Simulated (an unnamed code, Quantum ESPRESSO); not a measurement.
# MgSi3 (Fm-3m): faulty phonon inputs

Aim: a sound run on MgSi3 (Fm-3m), then inputs with one fault each.

Main program and level: Quantum ESPRESSO 7.5; DFT PBE, scalar-relativistic, plane waves, PseudoDojo norm-conserving pseudopotentials.

Report form: the programs' logs are mostly left out.

The structure was built from a prototype and need not be the compound's stable phase.

### Step 1. The structure

It takes space group Fm-3m (No. 225, cubic). Conventional cell: a = 6.399 Å, b = 6.399 Å, c = 6.399 Å, α = 90.00°, β = 90.00°, γ = 90.00°. Nearest to Mg lie 14 Si at 2.77 to 3.20 Å. Nearest to Si lie 8 Si at 2.77 Å and 6 Mg at 3.20 Å. Si has 4 Si at 2.77 Å and 4 Mg at 2.77 Å nearest. Farther neighbours are not listed.

### Step 2. Ground state

The response is built on this ground state, so it is converged far tighter than an energy would need. Occupations are smeared.

The input, scf.in:

```
 &control
    calculation='scf',
    prefix='x',
    outdir='./tmp',
    pseudo_dir='./pseudo',
    tprnfor=.true.,
    tstress=.true.,
 /
 &system
    ibrav=0,
    nat=4,
    ntyp=2,
    ecutwfc=84.0,
    occupations='smearing',
    smearing='mv',
    degauss=0.02,
 /
 &electrons
    conv_thr=1.0d-12,
    mixing_beta=0.7,
    electron_maxstep=100,
 /
ATOMIC_SPECIES
 Mg     24.3050  Mg.upf
 Si     28.0850  Si.upf
CELL_PARAMETERS angstrom
    -3.199343505    0.000000000    3.199343505
     0.000000000    3.199343505    3.199343505
    -3.199343505    3.199343505    0.000000000
ATOMIC_POSITIONS crystal
 Mg     0.000000000   0.000000000   0.000000000
 Si     0.500000000   0.500000000   0.500000000
 Si     0.750000000   0.750000000   0.750000000
 Si     0.250000000   0.250000000   0.250000000
K_POINTS automatic
 8 8 8 0 0 0
```

On the command line:

```bash
$ OMP_NUM_THREADS=1 mpirun -n 4 pw.x -nk 4 -in scf.in > scf.out
```

It took 17 s on 4 MPI ranks of Arm Neoverse V1, shared host; 68 s of CPU time.

This step gave:

```yaml
volume_per_atom: 16.37 Å³
pressure: -0.007000 GPa
gap_on_the_k_mesh: 0 eV
```

The cell stands at -0.0070 GPa, close enough for phonons.

### Step 3. Linear response at Γ

At q = 0 one unit cell holds all displacements; symmetry groups them into irreducible representations that are solved one by one. With smeared occupations no response to a homogeneous field can be asked.

The input, ph.in:

```
phonons
 &inputph
    prefix='x',
    outdir='./tmp',
    fildyn='g.dyn',
    tr2_ph=1.0d-18,
    alpha_mix(1)=0.4,
    nmix_ph=8,
 /
0.000000000000 0.000000000000 0.000000000000
```

On the command line:

```bash
$ OMP_NUM_THREADS=1 mpirun -n 4 ph.x -nk 4 -in ph.in > ph.out
```

It took 10 min on 4 MPI ranks.

Read from the output:

* largest acoustic frequency at the zone centre before the sum rule: 38.34 cm⁻¹
* highest optical zone-centre mode (no LO-TO term): 273.7 cm⁻¹
* lowest optical zone-centre mode: 97.38 cm⁻¹

The acoustic modes at Γ come out as far as 38.3 cm⁻¹ from zero, where they should vanish, a sizeable error of basis and grid.

### Step 4. Ground state: Gamma-only wave functions

A fault is put into the input on purpose.

scf.in, as its differences from that of step 2:

```diff
@@ -18,5 +18,5 @@
  &electrons
-    conv_thr=1.0d-12,
+    conv_thr=1.0d-10,
     mixing_beta=0.7,
-    electron_maxstep=100,
+    electron_maxstep=60,
  /
@@ -34,3 +34,2 @@
  Si     0.250000000   0.250000000   0.250000000
-K_POINTS automatic
- 8 8 8 0 0 0
+K_POINTS gamma
```

On the command line:

```bash
$ OMP_NUM_THREADS=1 mpirun -n 4 pw.x -nk 1 -in scf.in > scf.out
```

Elapsed: 1.4 s, on 4 MPI ranks; 5.3 s of CPU time.

The program raised no error, yet the settings are not those of a careful run.

The fault: Gamma-only wave functions; the pressure is 45.80 GPa against -0.007000 GPa in the sound run.

ph.x needs complex wavefunctions on a k mesh.

### Step 5. Zone-centre response: Gamma-only wave functions

The response is run on the faulty ground state of the step before.

It starts from a fresh copy of the ground state of step 4.

ph.in, as its differences from that of step 3:

```diff
@@ -4,3 +4,3 @@
     outdir='./tmp',
-    fildyn='g.dyn',
+    fildyn='b.dyn',
     tr2_ph=1.0d-18,
@@ -8,2 +8,3 @@
     nmix_ph=8,
+    niter_ph=50,
  /
```

On the command line:

```bash
$ OMP_NUM_THREADS=1 mpirun -n 4 ph.x -nk 1 -in ph.in > ph.out
```

Wall time 0.62 s (4 MPI ranks).

The program refused the input: “Error in routine phq_readin (1): cannot start from pw.x data file using Gamma-point tricks”.

The fault: Gamma-only wave functions.

ph.x needs complex wavefunctions on a k mesh.

### Step 6. Zone-centre response: a field response of a metal

It starts from a fresh copy of the ground state of step 2.

ph.in, as its differences from that of step 5:

```diff
@@ -6,5 +6,5 @@
     tr2_ph=1.0d-18,
+    epsil=.true.,
     alpha_mix(1)=0.4,
     nmix_ph=8,
-    niter_ph=50,
  /
```

On the command line:

```bash
$ OMP_NUM_THREADS=1 mpirun -n 4 ph.x -nk 4 -in ph.in > ph.out
```

Wall time 0.81 s (4 MPI ranks).

The program refused the input: “Error in routine phq_readin (1): no elec. field with metals”.

The fault: a field response of a metal.

A metal screens a static field, so ε∞ and Born charges aren't defined; the key has to go.

### Step 7. What came out

| Item | Value |
| --- | --- |
| Gamma-only wave functions (pw.x) | ran to the end; the pressure is 45.80 GPa against -0.007000 GPa in the sound run |
| Gamma-only wave functions (ph.x) | refused: Error in routine phq_readin (1): cannot start from pw.x data file using Gamma-point tricks |
| A field response of a metal (ph.x) | refused: Error in routine phq_readin (1): no elec. field with metals |

**Reading.** An error message ends the chain for Gamma-only wave functions and a field response of a metal.

[Host names and launcher messages were left out of these logs when they were recorded.]

[Logs are printed without paths, hosts, clocks, repeated set-up lines and the standing remarks that a program may print on its own settings, such as how far it seeks lower states.]

[Hosts, paths, dates, database ids (printed as entryN), source tags and the programs' standing remarks are cut or masked in the printed files.]
